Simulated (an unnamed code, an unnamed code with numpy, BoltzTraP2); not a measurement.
## KLuS2 (invented, CuAu-ordered zincblende type): electron mobility, acoustic against temperature, fitted and tested on a withheld row

System: KLuS2 (invented, CuAu-ordered zincblende type), 1 K, 1 Lu and 2 S in the cell, space group P-4m2. Cell as run: a = 4.169, b = 4.169, c = 7.347 Å, angles 90.0, 90.0, 90.0°, 4 atoms. From the study “What limits the mobility in KLuS2 (invented, CuAu-ordered zincblende type)”.

Method: DFT PBEsol, scalar-relativistic, plane waves, PAW (unnamed code). Settings shared by all rows: cutoff 420 eV. The relaxation-time mobilities include in-scattering, computed again from the inputs after a first pass without it. The continuum model cannot tell whether a carrier traps itself on a few atoms, as holes do in many halides and oxides. Two models stand side by side: the polaron model dresses the carrier and counts polar modes alone, while the relaxation-time model keeps the bare mass and adds acoustic and impurity scattering, so their mobilities need not agree. Hellwarth's formula also reads low where kT is well under the phonon energy, by about 3kT/2ħω. These are closed-form models on parabolic, isotropic bands, good for trends.

Models at n = N_ionised = 1e16 cm^-3; no intervalley or optical deformation scattering.

Results; the value marked ? is withheld:

```tsv
temperature (K)	electron mobility, acoustic (cm²/Vs)
100	213000
150	116000
200	75400
300	41000
400	?
500	19100
700	11500
```

Fit the rows given and predict the electron mobility, acoustic at temperature = 400 K.

**Law.** Phonon-limited mobilities often follow a power of the temperature over a limited range, a straight line of ln μ against ln T. Only rows from 200 K up are used. In symbols, ln μ = c0 + c1 ln T, with electron mobility, acoustic in cm²/Vs.

**Fit.** Least squares on 4 rows: the means are 5.94195 for ln T and 10.2648 for ln μ; the sums about the means are Sxx = 0.916402 and Sxy = -1.3748. So c1 = Sxy/Sxx = -1.5002 and c0 = 10.2648 − c1 × 5.94195 = 19.179.

```tsv
temperature (K)	ln T	ln μ	computed	fit	computed − fit
200	5.2983	11.2306	75400	75394.6	5.4
300	5.7038	10.6213	41000	41034.1	-34.1
500	6.2146	9.8574	19100	19069.7	30.3
700	6.5511	9.3501	11500	11510.8	-10.8
```

The exponent is c1 = -1.5, so μ goes as T^-1.5 over this range. This recovers the T^(−3/2) law that the deformation-potential formula has built in.

**Prediction.** At temperature = 400 K, ln T = 5.9915, the fit gives ln μ = 10.1906, so the law predicts 26650.2 cm²/Vs. The computed value is 26600 cm²/Vs, 50.2 below the prediction (0.2 % of it). The row lies between fitted rows, so this is an interpolation.

Wall times in the study that this comes from, which may hold more runs than are used here (PBEsol, KLuS2, 4 atoms), all on 2 threads of Intel Xeon Platinum 8488C (Sapphire Rapids), shared host:

| program | run | k-mesh | cutoff | dense mesh | runs | wall time |
| --- | --- | --- | --- | --- | --- | --- |
| unnamed code | SCF | 4×4×4 | 420 eV | – | 1 | 3.3 s |
| unnamed code | cell relaxation | 4×4×4 | 420 eV | – | 1 | 39 s |
| unnamed code | cell relaxation | 6×6×4 | 420 eV | – | 2 | 11 to 21 s each |
| unnamed code | SCF | 6×6×4 | 420 eV | – | 1 | 14 s |
| unnamed code | SCF, dense-mesh levels and bands, from a saved state | 6×6×4 | 420 eV | 14×14×8 | 1 | 29 s |
| unnamed code | SCF and states at listed k-points, from a saved state | 6×6×4 | 420 eV | – | 1 | 30 s |
| BoltzTraP2 | BoltzTraP2 interpolation and integration | – | – | 14×14×8 | 1 | 5.3 s |
| unnamed code | relaxation of atoms and states at listed k-points | 4×4×4 | 420 eV | – | 6 | 12 to 26 s each |
| unnamed code | DFPT phonons | 6×6×4 | 420 eV | – | 1 | 2.4 min |

[Launcher and loader lines and one remark on files are left out of these logs.]

[Logs are printed without paths, hosts, clocks, repeated set-up lines and the standing remarks that a program may print on its own settings, such as how far it seeks lower states.]

[Hosts, paths, dates, database ids (printed as entryN), source tags and the programs' standing remarks are cut or masked in the printed files.]
